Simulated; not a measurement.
# Simulated STM of H-type VSe2, 2 layers, 3R stacking

Aim: Tersoff-Hamann images and vacuum spectra of H-type VSe2, 2 layers, 3R stacking.

Calculated with an electronic-structure code; plane-wave DFT, LDA, built-in PAW, in the first sound run; inputs show where later runs differ.

## 1. Set-up

The cell holds 6 atoms: 4 Se and 2 V. Cell: a = 3.330 Å, b = 3.330 Å, c = 51.184 Å, α = 90.0°, β = 90.0°, γ = 120.0°. Vacuum lies along c.

## 2. Relaxing the slab

The starting cell is a guess, so the in-plane lattice and the atoms are relaxed first, with the slab cut off from its images along the normal.

Contents of input.yaml:

```yaml
crystal:
  lattice:
    - [3.33, 0.0, 0.0]
    - [-1.665, 2.8838645946, 0.0]
    - [0.0, 0.0, 51.183533776]
  atoms:
    - { symbol: Se, position: [0.3333333333, 0.6666666667, 0.4014963111] }
    - { symbol: V, position: [0.0, 0.0, 0.4356065671], spin: 1.0 }
    - { symbol: Se, position: [0.3333333333, 0.6666666667, 0.4697168233] }
    - { symbol: Se, position: [0.6666666667, 0.3333333333, 0.5302831767] }
    - { symbol: V, position: [0.3333333333, 0.6666666667, 0.5643934329], spin: -1.0 }
    - { symbol: Se, position: [0.6666666667, 0.3333333333, 0.5985036889] }
  periodic: [true, true, false]
magnetization:
  spin_polarized: true
kpoints:
  mp_grid: { grid: [10, 10, 1] }
hamiltonian:
  xc: lda
scf:
  occupations: { method: fermi_dirac, width: 0.05 }
  convergence: { dr2_threshold: 1.0e-09 }
relax:
  f_tol: 0.015
  max_steps: 90
  cell: {}
output:
  write_potential: true
  write_density: true
  volumetric_format: npy
```

Started as:

```sh
$ dft run input.yaml --threads 8 --pin off --max-ram 12288MiB --backend cpu --events-out ev --progress --plain --runs-dir out
```

Numbers of over 12 decimals in the logs are rounded to 6 here.

The log of the run:

```text
Warning: relax.cell: scf.convergence.dr2_threshold = 1e-9 eV is looser than the 1.48754800004e-10 eV advised for a relaxation that steers and ends on the stress (1e-10 eV for each atom of the cell: 6, times the square of relax.cell.stress_2d_tol = 0.05 N/m over 20.1 Å (the atoms' height at the walk's start and 5 Å past either face), 2.490e-2 GPa, over a crystal's default 0.05). What an SCF threshold leaves in a stress goes as its square root, and in the free energy as the threshold itself, and one threshold admits the most on a small cell: [figures from the program's tests cut] Set scf.convergence.dr2_threshold to 1.48754800004e-10 eV or tighter. [rest of the remark cut]
Engine: dft, aarch64-unknown-linux-gnu
Pseudopotentials: kind: paw
Pseudopotential: Se, paw, valence charge 16, recommended cutoff 420 eV (normal), Se.paw
Pseudopotential: V, paw, valence charge 13, recommended cutoff 420 eV (normal), V.paw
Functional definition: SPW92
  exchange = slater_x
  correlation = pw_c
Crystal: 6 atoms, lattice volume = 491.529 Å³
Basis set: ecut = 420 eV, 9723 PW (Γ)
Bands: 56, of which v1, the nominal top of the filled ones, is band 45 counted from 1 (44 counted from 0)
Symmetry: 6 space group operations
Space group: P3m1 (ITA 156), of the structure as read, at distance tolerance 7.9e-5 Å
Magnetic group: BNS 156.49 (UNI 1279), of the structure as read, at distance tolerance 7.9e-5 Å
k-points: 14 of 100 (time reversal used)
Non-local potential: Se, projectors of the file, l = 0: 2, l = 1: 2, l = 2: 3, l = 3: 1
Non-local potential: V, projectors of the file, l = 0: 3, l = 1: 2, l = 2: 3, l = 3: 1
PAW form: soft (Blöchl's): semilocal exchange-correlation on the pseudo side does not see the compensation charge
PAW frozen core: Se, regenerated for the run's functional, and the local potential with it (the file was generated under x = pbe(κ = 0.804, μ = 0.219515), c = pbe(β = 0.066725))
PAW frozen core: V, regenerated for the run's functional, and the local potential with it (the file was generated under x = pbe(κ = 0.804, μ = 0.219515), c = pbe(β = 0.066725))
PAW one-centre angular grid: Se, 590 points (default); XC on 64 Gauss nodes
PAW one-centre angular grid: V, 590 points (default); XC on 64 Gauss nodes
Initial density: superposition of atomic densities (neutral atoms: chi_scale 0, normalization atom)
Starting moments: Σ|m| = 2 μB on 2 of 6 sites
Starting magnetic order: compensated ferrimagnet; no operation exchanges its spin sublattices
Initial wavefunctions: pseudopotential atomic-orbital guess
Functional: x = slater, c = lda
SCF iter   1: F=—  HF=-27258.392201 eV  |F-HF|=—  |Δ(HF+E_count)|=         —  Δρ=1.23e-2 (↑1.23e-2 ↓1.23e-2)  dr2=3.27e0  dr2_m=5.91e-2  M=-0.003 μB ∫|m|=2.028 μB  β_m=0.30  ethr=3.10e-3  ⟨swp⟩=12.0  Hψ=8010  notcnv=0  defer=32
Mixer restart at iter 1: flushing history
preconditioner: auto → LDOS  [metal: Δε(μ)=0.100 eV  Ē_g=7.626 eV  σ=0.050 eV  W_gap=0.43  n_scr=32 (ndim 8)  ℏωp=9.8 eV  f_vac=0.729  D(μ)=2.33/eV (n_scr^D=14)]
spin=Collinear: LDOS preconditioning applied to the charge; magnetization (m = ρ↑ − ρ↓) channel mixes plain (no charge-response kernel on spin).
SCF iter   2: F=—  HF=-27257.225154 eV  |F-HF|=—  |Δ(HF+E_count)|=    1.17e0  Δρ=6.20e-3 (↑6.17e-3 ↓6.20e-3)  dr2=6.45e-1  dr2_m=2.17e-2  M=-0.002 μB ∫|m|=2.081 μB  β_m=0.39  ethr=3.10e-3  ⟨swp⟩=3.0  Hψ=2747  notcnv=0  defer=56
SCF iter   3: F=—  HF=-27257.054425 eV  |F-HF|=—  |Δ(HF+E_count)|=   1.71e-1  Δρ=2.31e-3 (↑2.29e-3 ↓2.31e-3)  dr2=5.47e-2  dr2_m=4.42e-3  M=-0.002 μB ∫|m|=2.119 μB  β_m=0.53  ethr=7.17e-4  ⟨swp⟩=3.0  Hψ=2566  notcnv=0  defer=56
SCF iter   4: F=—  HF=-27257.111286 eV  |F-HF|=—  |Δ(HF+E_count)|=         —  Δρ=6.81e-4 (↑6.72e-4 ↓6.81e-4)  dr2=3.64e-3  dr2_m=9.54e-4  M=-0.002 μB ∫|m|=2.193 μB  β_m=0.53  ethr=6.08e-5  ⟨swp⟩=3.0  Hψ=2939  notcnv=0  defer=56
SCF iter   5: F=—  HF=-27257.116292 eV  |F-HF|=—  |Δ(HF+E_count)|=   5.01e-3  Δρ=5.49e-4 (↑5.48e-4 ↓5.49e-4)  dr2=3.11e-4  dr2_m=1.15e-3  M=-0.002 μB ∫|m|=2.243 μB  β_m=0.77  ethr=4.04e-6  ⟨swp⟩=2.6  Hψ=2543  notcnv=0  defer=56
SCF iter   6: F=—  HF=-27257.117368 eV  |F-HF|=—  |Δ(HF+E_count)|=   1.08e-3  Δρ=2.04e-4 (↑1.96e-4 ↓2.04e-4)  dr2=1.93e-5  dr2_m=1.72e-4  M=-0.001 μB ∫|m|=2.281 μB  β_m=0.88  ethr=3.46e-7  ⟨swp⟩=3.1  Hψ=3059  notcnv=0  defer=56
SCF iter   7: F=—  HF=-27257.117430 eV  |F-HF|=—  |Δ(HF+E_count)|=   6.24e-5  Δρ=7.70e-5 (↑7.70e-5 ↓5.57e-5)  dr2=8.51e-5  dr2_m=1.74e-5  M=-0.001 μB ∫|m|=2.300 μB  β_m=0.74  ethr=2.14e-8  ⟨swp⟩=3.6  Hψ=3278  notcnv=0  defer=56
SCF iter   8: F=—  HF=-27257.117423 eV  |F-HF|=—  |Δ(HF+E_count)|=   7.85e-6  Δρ=4.44e-5 (↑4.44e-5 ↓4.44e-5)  dr2=4.48e-6  dr2_m=8.47e-6  M=-0.001 μB ∫|m|=2.301 μB  β_m=0.82  ethr=2.14e-8  ⟨swp⟩=2.5  Hψ=2217  notcnv=0  defer=56
SCF iter   9: F=—  HF=-27257.117422 eV  |F-HF|=—  |Δ(HF+E_count)|=   8.25e-7  Δρ=1.70e-5 (↑1.62e-5 ↓1.70e-5)  dr2=7.74e-7  dr2_m=1.17e-6  M=-0.001 μB ∫|m|=2.304 μB  β_m=0.89  ethr=4.97e-9  ⟨swp⟩=3.1  Hψ=2774  notcnv=0  defer=56
SCF iter  10: F=—  HF=-27257.117422 eV  |F-HF|=—  |Δ(HF+E_count)|=   9.05e-8  Δρ=3.01e-6 (↑3.01e-6 ↓2.19e-6)  dr2=3.92e-7  dr2_m=9.87e-9  M=-0.001 μB ∫|m|=2.306 μB  β_m=0.79  ethr=8.60e-10  ⟨swp⟩=3.1  Hψ=2623  notcnv=0  defer=56
SCF iter  11: F=—  HF=-27257.117422 eV  |F-HF|=—  |Δ(HF+E_count)|=   3.36e-8  Δρ=3.05e-6 (↑3.05e-6 ↓2.84e-6)  dr2=5.58e-8  dr2_m=3.64e-8  M=-0.001 μB ∫|m|=2.306 μB  β_m=0.75  ethr=4.35e-10  ⟨swp⟩=2.8  Hψ=2257  notcnv=0  defer=56
SCF iter  12: F=—  HF=-27257.117422 eV  |F-HF|=—  |Δ(HF+E_count)|=  5.42e-10  Δρ=8.95e-7 (↑8.95e-7 ↓7.60e-7)  dr2=5.03e-9  dr2_m=2.67e-9  M=-0.001 μB ∫|m|=2.306 μB  β_m=0.69  ethr=6.20e-11  ⟨swp⟩=3.0  Hψ=2496  notcnv=0  defer=56
SCF iter  13: F=—  HF=-27257.117422 eV  |F-HF|=—  |Δ(HF+E_count)|=  8.73e-11  Δρ=2.07e-7 (↑1.94e-7 ↓2.07e-7)  dr2=4.12e-10  dr2_m=1.18e-10  M=-0.001 μB ∫|m|=2.306 μB  β_m=0.75  ethr=5.58e-12  ⟨swp⟩=3.0  Hψ=2457  notcnv=0  defer=56
iter 14 did not close the SCF: its close was put off for the exchange–correlation potential of the local minority spin (scf_convergence_deferred on its scf_iter line)
SCF iter  14: F=-27257.117422 eV  HF=-27257.117422 eV  |F-HF|=0.00e0  |Δ(HF+E_count)|=  3.49e-10  Δρ=7.71e-8 (↑7.01e-8 ↓7.71e-8)  dr2=3.07e-10  dr2_m=2.01e-12  M=-0.001 μB ∫|m|=2.306 μB  β_m=0.72  ethr=1.00e-12  ⟨swp⟩=7.8  Hψ=9730  notcnv=0
SCF iter  15: F=-27257.117422 eV  HF=-27257.117422 eV  |F-HF|=5.82e-11  |Δ(HF+E_count)|=  5.82e-11  Δρ=3.27e-8 (↑3.27e-8 ↓2.44e-8)  dr2=1.90e-11  dr2_m=7.78e-13  M=-0.001 μB ∫|m|=2.306 μB  ethr=1.00e-12  ⟨swp⟩=6.1  Hψ=7723  notcnv=0
[...]
SCF iter   2: F=—  HF=-27258.184545 eV  |F-HF|=—  |Δ(HF+E_count)|=   8.74e-5  Δρ=6.71e-6 (↑6.58e-6 ↓6.71e-6)  dr2=6.89e-7  dr2_m=8.53e-10  M=-1.170 μB ∫|m|=1.298 μB  β_m=0.50  ethr=4.09e-9  ⟨swp⟩=3.7  Hψ=3397  notcnv=0
SCF iter   3: F=—  HF=-27258.679180 eV  |F-HF|=—  |Δ(HF+E_count)|=         —  Δρ=1.74e-2 (↑1.74e-2 ↓1.74e-2)  dr2=1.19e-3  dr2_m=1.29e0  M=0.201 μB ∫|m|=1.522 μB  β_m=1.00  ethr=7.65e-10  ⟨swp⟩=3.1  Hψ=3413  notcnv=0
Mixer restart at iter 3: flushing history
SCF iter   4: F=—  HF=-27258.192244 eV  |F-HF|=—  |Δ(HF+E_count)|=   4.87e-1  Δρ=3.00e-3 (↑3.00e-3 ↓2.91e-3)  dr2=2.19e-3  dr2_m=3.71e-2  M=0.017 μB ∫|m|=1.230 μB  β_m=0.50  ethr=5.56e-5  ⟨swp⟩=3.9  Hψ=3060  notcnv=0
SCF iter   5: F=—  HF=-27258.183561 eV  |F-HF|=—  |Δ(HF+E_count)|=   8.68e-3  Δρ=1.72e-3 (↑1.72e-3 ↓1.69e-3)  dr2=2.28e-4  dr2_m=1.23e-2  M=0.012 μB ∫|m|=1.203 μB  β_m=0.75  ethr=2.43e-6  ⟨swp⟩=2.7  Hψ=2269  notcnv=0  defer=21
SCF iter   6: F=—  HF=-27258.180123 eV  |F-HF|=—  |Δ(HF+E_count)|=   3.44e-3  Δρ=2.61e-4 (↑2.59e-4 ↓2.61e-4)  dr2=2.37e-4  dr2_m=2.79e-4  M=-0.010 μB ∫|m|=1.144 μB  β_m=0.79  ethr=2.53e-7  ⟨swp⟩=3.8  Hψ=3485  notcnv=0  defer=27
SCF iter   7: F=—  HF=-27258.180104 eV  |F-HF|=—  |Δ(HF+E_count)|=         —  Δρ=1.57e-4 (↑1.57e-4 ↓1.39e-4)  dr2=1.39e-5  dr2_m=9.18e-5  M=-0.019 μB ∫|m|=1.129 μB  ethr=2.53e-7  ⟨swp⟩=3.0  Hψ=2446  notcnv=0  defer=28
Mixer restart at iter 7: flushing history
SCF iter   8: F=—  HF=-27258.184544 eV  |F-HF|=—  |Δ(HF+E_count)|=         —  Δρ=2.73e-6 (↑2.65e-6 ↓2.73e-6)  dr2=3.64e-8  dr2_m=3.02e-10  M=-1.170 μB ∫|m|=1.298 μB  β_m=0.79  ethr=7.65e-10  ⟨swp⟩=3.1  Hψ=3954  notcnv=0  defer=23
SCF iter   9: F=—  HF=-27258.184545 eV  |F-HF|=—  |Δ(HF+E_count)|=   4.94e-8  Δρ=1.62e-6 (↑1.43e-6 ↓1.62e-6)  dr2=5.76e-8  dr2_m=6.49e-11  M=-1.170 μB ∫|m|=1.298 μB  β_m=0.73  ethr=4.04e-11  ⟨swp⟩=3.6  Hψ=2929  notcnv=0  defer=23
SCF iter  10: F=—  HF=-27258.184545 eV  |F-HF|=—  |Δ(HF+E_count)|=   7.27e-9  Δρ=5.92e-7 (↑5.92e-7 ↓4.36e-7)  dr2=3.46e-9  dr2_m=9.58e-11  M=-1.170 μB ∫|m|=1.298 μB  β_m=0.87  ethr=4.04e-11  ⟨swp⟩=2.9  Hψ=2431  notcnv=0  defer=23
SCF iter  11: F=—  HF=-27258.184545 eV  |F-HF|=—  |Δ(HF+E_count)|=   1.37e-8  Δρ=4.02e-7 (↑1.47e-7 ↓4.02e-7)  dr2=2.01e-9  dr2_m=8.09e-11  M=-1.170 μB ∫|m|=1.298 μB  β_m=0.66  ethr=3.84e-12  ⟨swp⟩=3.4  Hψ=3309  notcnv=0  defer=23
SCF iter  12: F=—  HF=-27258.184545 eV  |F-HF|=—  |Δ(HF+E_count)|=  4.18e-10  Δρ=2.01e-7 (↑5.34e-8 ↓2.01e-7)  dr2=3.80e-10  dr2_m=2.80e-11  M=-1.170 μB ∫|m|=1.298 μB  β_m=0.35  ethr=2.23e-12  ⟨swp⟩=2.6  Hψ=2136  notcnv=0  defer=23
SCF iter  13: F=-27258.184545 eV  HF=-27258.184545 eV  |F-HF|=2.91e-10  |Δ(HF+E_count)|=  4.18e-10  Δρ=3.30e-8 (↑1.80e-8 ↓3.30e-8)  dr2=2.73e-11  dr2_m=1.17e-12  M=-1.170 μB ∫|m|=1.298 μB  ethr=1.00e-12  ⟨swp⟩=16.2  Hψ=11899  notcnv=0
the starting moments were not kept: 1 of 2 ended reversed and 1 kept their direction, counting a site from 0.1 of the cell's largest site moment. The largest reversed, site 1 (counted from 0, in the order of the report's site_moments_mub), started with +1.0 μB and closes at -4.7e-1 μB in its sphere. The starting moments cancel, and the net magnetisation is 1.2e0 μB in size, over 0.1 of its absolute magnetisation of 1.2e0 μB.
SCF 8 converged in 13 iterations: F = -27258.184545 eV  dr2 = 2.73e-11
relax step   8: F+E_penalty+E_count = -27258.18454456 eV  Δ(F+E_penalty+E_count) = +1.524e-3 eV  max|allowed force component| = 1.794e-3 eV/Å  Δτ_max = 0.0000 Å  P = +0.004 N/m  Ω = 463.557 Å³  fix = [c, alpha, beta]  reactions: c +0.000 N/m  stress off target by 4.47e-3 N/m on what of the cell is left free  SCF on the basis re-selected at this cell (its energy is not comparable with the rows above)  (13 SCF iters)
basis re-selected at this cell: Δ(F+E_penalty+E_count) = +1.524e-3 eV, ΔP = -0.015 N/m vs the last step (what re-selecting the basis moved, of the pressure what is left beyond the Pulay correction that the steps carried, after the strain that the cell walked since its last selection, with what the two solves' SCF thresholds leave and, on support functions, any second-order correction that the steps lacked; it is no m [...]
WARN: The output density's exchange-correlation potential varies sharply where the density is thin. Do not read a vacuum level from v_tot or v_xc, or from such a field of the output density. On a cell that repeats whose density bears no net charge and no dipole along the vacuum's axis use v_es (v_loc + v_h of the components); under efield.dipole_correction with no amplitude use v_es + v_field, which holds any externa [...]
SCF converged after 13 iterations
Magnetization: -1.1704 μB (44.4148 up, 45.5852 down)
Absolute magnetization: 1.2961 μB (∫|ρ↑−ρ↓|, with the PAW one-centre terms)
Spin contamination: 0.0150 ħ² per cell (⟨S²⟩ above its minimum at these occupations)
Per-site moments (μB) at R_I (Å): [(0.0067148, 1.011906), (-0.473847, 1.004868), (0.010134, 1.004868), (0.010805, 1.005986), (-0.490063, 1.005986), (0.0049025, 1.010311)]
Free energy (F): -27258.184545 eV
Harris-Foulkes:  -27258.184545 eV  (|F-HF|=2.91e-10)
Internal energy: -27258.148239 eV  (E = F + TS)
E sigma→0 (E₀):  -27258.166392 eV
Entropy (-TS):   -0.036305 eV (-6.051 meV/atom)
Fermi energy:    -5.730288 eV
--- Per-component energies (eV) ---
  E_band       = -3287.807314
  E_kinetic    = 1156.192580
  E_local      = -735274.465672  (includes V_loc(G=0)·N_el)
  E_nonlocal   = -2437.714228
  E_hartree    = 366770.334802
  E_xc         = -676.870763
  E_vxc        = -728.653193  (∫ρ·V_xc dr)
  E_paw        = -9431.430385  (= ΣΔE_a)
  E_vpaw       = 456.164668  (= ΣTr[D̂ρ^β])
  E_aug_tail   = -0.001927  (compensation charges beyond the density's cutoff)
  E_ewald      = 352626.245605
  E_core_change = 9.561749  (= ΣΔE_core)
  E_smearing   = -0.036305  (= −TS)
  E_closure    = -0.000000  (closes the sum)
  Σ components = -27258.184545   (vs F -27258.184545, Δ=0.00e0)
--- Forces (eV/Å), atoms counted from 1 ---
  atom   1  Se     0.00000000     0.00000000     0.00180791
  atom   2  V      0.00000000    -0.00000000    -0.00107870
  atom   3  Se     0.00000000     0.00000000     0.00157383
  atom   4  Se     0.00000000     0.00000000    -0.00068818
  atom   5  V      0.00000000    -0.00000000    -0.00000621
  atom   6  Se     0.00000000     0.00000000    -0.00152393
  max |Σ_I F_I| component: 8.47e-5 eV/Å
--- 2D stress c σ (N/m, compression-positive) ---
        0.004466      -0.000000       0.000000
       -0.000000       0.004466       0.000000
        0.000000       0.000000       0.000000
  P = ½ c Tr σ = 0.0045 N/m
--- Band table (eV; the first three rows and the last of 28) ---
  k-point 0 ↑: bands = [... 41 lower, -6.1662, -6.1401, -6.1401, -5.3398, -4.6895, -2.7149, -2.7149, -2.5857, ... 7 higher]
  k-point 1 ↑: bands = [... 41 lower, -6.3365, -6.3105, -6.1119, -5.3529, -4.8815, -3.0749, -3.0321, -2.9615, ... 7 higher]
  k-point 2 ↑: bands = [... 41 lower, -6.7186, -6.7069, -6.3229, -5.5161, -5.3884, -3.6679, -3.4981, -3.3772, ... 7 higher]
  k-point 13 ↓: bands = [... 41 lower, -8.6416, -7.2276, -7.1307, -5.5927, -5.5720, -4.5400, -4.5152, -3.7111, ... 7 higher]
  the weakly bound empty levels are not read free of the cell's end (no_gap_told)
--- Relaxed structure (7 steps of the walk, 6 accepted, 1 SCFs on fresh bases) ---
  F+E_penalty+E_count = -27258.18454456 eV   max|allowed force component| = 1.794e-3 eV/Å   (the final SCF, on the basis selected at the relaxed cell)
  cell:  # Å, volume = 463.5574 Å³
    - [3.233861, 0.0, 0]
    - [-1.616930, 2.800605, 0]
    - [0, 0, 51.183533776]
  atoms:
    - { symbol: Se, position: [0.333333, 0.666667, 0.409813] }
    - { symbol: V, position: [-9.470999440805928e-18, -3.3923481307901133e-17, 0.440900] }
    - { symbol: Se, position: [0.333333, 0.666667, 0.471471] }
    - { symbol: Se, position: [0.666667, 0.333333, 0.528513] }
    - { symbol: V, position: [0.333333, 0.666667, 0.559167] }
    - { symbol: Se, position: [0.666667, 0.333333, 0.590137] }
```

Run time: 1.9 min. Hardware: 8 threads of Arm Neoverse V2, shared host; peak memory 1.8 GiB; 15 min of CPU time.

The steps of the relaxation:

```
step  energy less that of the first step (eV)  largest force component (eV/Å)  volume (Å³)
   1                                   0.0000                          2.1870       491.53
   2                                  -0.9541                          0.0940       483.07
   3                                  -1.0567                          0.1247       462.70
   4                                  -1.0488                          0.2574       462.83
   5                                  -1.0569                          0.5238       464.32
   6                                  -1.0682                          0.0369       463.98
   7                                  -1.0686                          0.0019       463.56
  8*                                  -1.0671                          0.0018       463.56
```

Relaxation steps marked * repeat the geometry before them on a plane-wave basis chosen anew for their cell, so energy and pressure can jump there. Relaxation step 4 was tried and not accepted.

Forces are held to the 6 operations that the run works with; a distortion that breaks them can't arise in this run.

```
cell as run  before  after  change
      a (Å)   3.330  3.234  -2.9 %
      b (Å)   3.330  3.234  -2.9 %
```

The atoms that moved most (Å, along periodic axes as changes of fractional coordinates times the final cell, across vacuum about the mean position):

```
atom     dx     dy      dz  length
 Se6  0.000  0.000  -0.428   0.428
 Se1  0.000  0.000   0.426   0.426
  V2  0.000  0.000   0.271   0.271
  V5  0.000  0.000  -0.268   0.268
 Se4  0.000  0.000  -0.091   0.091
 Se3  0.000  0.000   0.090   0.090
```

The relaxed structure:

```xyz
6
Lattice="3.2339 0.0000 0.0000 -1.6169 2.8006 0.0000 0.0000 0.0000 51.1835" Properties=species:S:1:pos:R:3
Se    0.0000    1.8671   20.9757
V     0.0000    0.0000   22.5668
Se    0.0000    1.8671   24.1315
Se    1.6169    0.9335   27.0512
V     0.0000    1.8671   28.6201
Se    1.6169    0.9335   30.2053
```

Numbers from this step:

```
energy at zero smearing : -27258.1664 eV
total moment            : -1.170 μB
site moments            : 0.006715, -0.4738, 0.01013, 0.01080, -0.4901, 0.004902 μB
```

Site moment by atom:

```
atom  site moment (μB)
 Se1             0.007
  V2            -0.474
 Se3             0.010
 Se4             0.011
  V5            -0.490
 Se6             0.005
```

The lattice constant a goes from 3.330 to 3.234 Å.

[end of part 1 of 5]

[Logs are printed without paths, hosts, clocks, repeated set-up lines and the standing remarks that a program may print on its own settings, such as how far it seeks lower states.]

[Hosts, paths, dates, database ids (printed as entryN), source tags and the programs' standing remarks are cut or masked in the printed files.]
